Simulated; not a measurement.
Entries from a set of simulations; values are calculated unless marked as measured.

## Simulated STM of Ni monolayer on Ti(0001), started antiferromagnetic

The cell holds 10 atoms: 8 Ti and 2 Ni. Cell: a = 5.900 Å, b = 2.950 Å, c = 26.053 Å, α = 90.0°, β = 90.0°, γ = 60.0°. Vacuum lies along c.

```xyz
10
Lattice="5.9000 0.0000 0.0000 1.4750 2.5548 0.0000 0.0000 0.0000 26.0530" Properties=species:S:1:pos:R:3
Ti    0.0000    0.0000    8.5000
Ti    2.9500    0.0000    8.5000
Ti    2.9500    1.7032   10.8423
Ti    5.9000    1.7032   10.8423
Ti   -0.0002   -0.0001   13.2136
Ti    2.9498   -0.0001   13.2136
Ti    2.9496    1.7034   15.5118
Ti    5.8996    1.7034   15.5118
Ni   -0.0005    0.0002   17.2996
Ni    2.9495    0.0002   17.2996
```

| Item | Value |
| --- | --- |
| method | plane-wave DFT, PBE, built-in PAW; Tersoff-Hamann images (and 1 further level or step) |
| program | unnamed code |
| settings of one run | cutoff 420 eV, 12×24×1 k-mesh, Fermi-Dirac occupations, smearing width 0.05 eV, collinear spin, surface Ni monolayer on Ti(0001), started antiferromagnetic, biases (-0.3, -1, -2, 0.3, 1, 2) V, heights (3, 4.5) Å, starting moments 0 0 0 0 0 0 0 0 3 -3 μB |
| cost | 4 runs, 39 min in all on 4 threads of Intel Xeon Platinum 8488C (Sapphire Rapids), shared host (the runs of this entry) |
| notes | In doubt: warnings of the run leave room for a lower electronic state (in some of the runs), so energies may not be the lowest and differences between runs may mislead. The program’s warnings: given moment on shells, magnetic order left open by machine and negative dielectric reading. The in-plane cell was held at the value typed in, not relaxed. The program flags that a lower electronic or magnetic state may exist in some of these runs, so differences between them are in doubt. |
| work function | 4.20 eV |
| filled states, sample bias -0.3 V, setpoint the mean density at 3 Å | corrugation 0.091 Å, highest over Ni |
| filled states, sample bias -0.3 V, setpoint the mean density at 4.5 Å | corrugation 0.015 Å, highest over Ni |
| filled states, sample bias -1 V, setpoint the mean density at 3 Å | corrugation 0.087 Å, highest over Ni |
| filled states, sample bias -1 V, setpoint the mean density at 4.5 Å | corrugation 0.0099 Å, too flat to name a site |
| filled states, sample bias -2 V, setpoint the mean density at 3 Å | corrugation 0.022 Å, highest over Ni |
| filled states, sample bias -2 V, setpoint the mean density at 4.5 Å | corrugation 0.0022 Å, too flat to name a site |
| empty states, sample bias +0.3 V, setpoint the mean density at 3 Å | corrugation 0.048 Å, highest over Ni |
| empty states, sample bias +0.3 V, setpoint the mean density at 4.5 Å | corrugation 0.0038 Å, too flat to name a site |
| empty states, sample bias +1 V, setpoint the mean density at 3 Å | corrugation 0.047 Å, highest over Ni |
| empty states, sample bias +1 V, setpoint the mean density at 4.5 Å | corrugation 0.0026 Å, too flat to name a site |
| empty states, sample bias +2 V, setpoint the mean density at 3 Å | corrugation 0.040 Å, highest over Ni |
| empty states, sample bias +2 V, setpoint the mean density at 4.5 Å | corrugation 0.0023 Å, too flat to name a site |

The bright spots lie over Ni in the filled states and over Ni in the empty states, with corrugations from 0.0022 to 0.091 Å. Between 3 and 5 Å the density falls as exp(−2κz) with κ from 0.89 to 1.21 Å⁻¹, so the current drops by a factor of 5.9 to 11 per ångström.

[Logs are printed without paths, hosts, clocks, repeated set-up lines and the standing remarks that a program may print on its own settings, such as how far it seeks lower states.]

[Hosts, paths, dates, database ids (printed as entryN), source tags and the programs' standing remarks are cut or masked in the printed files.]
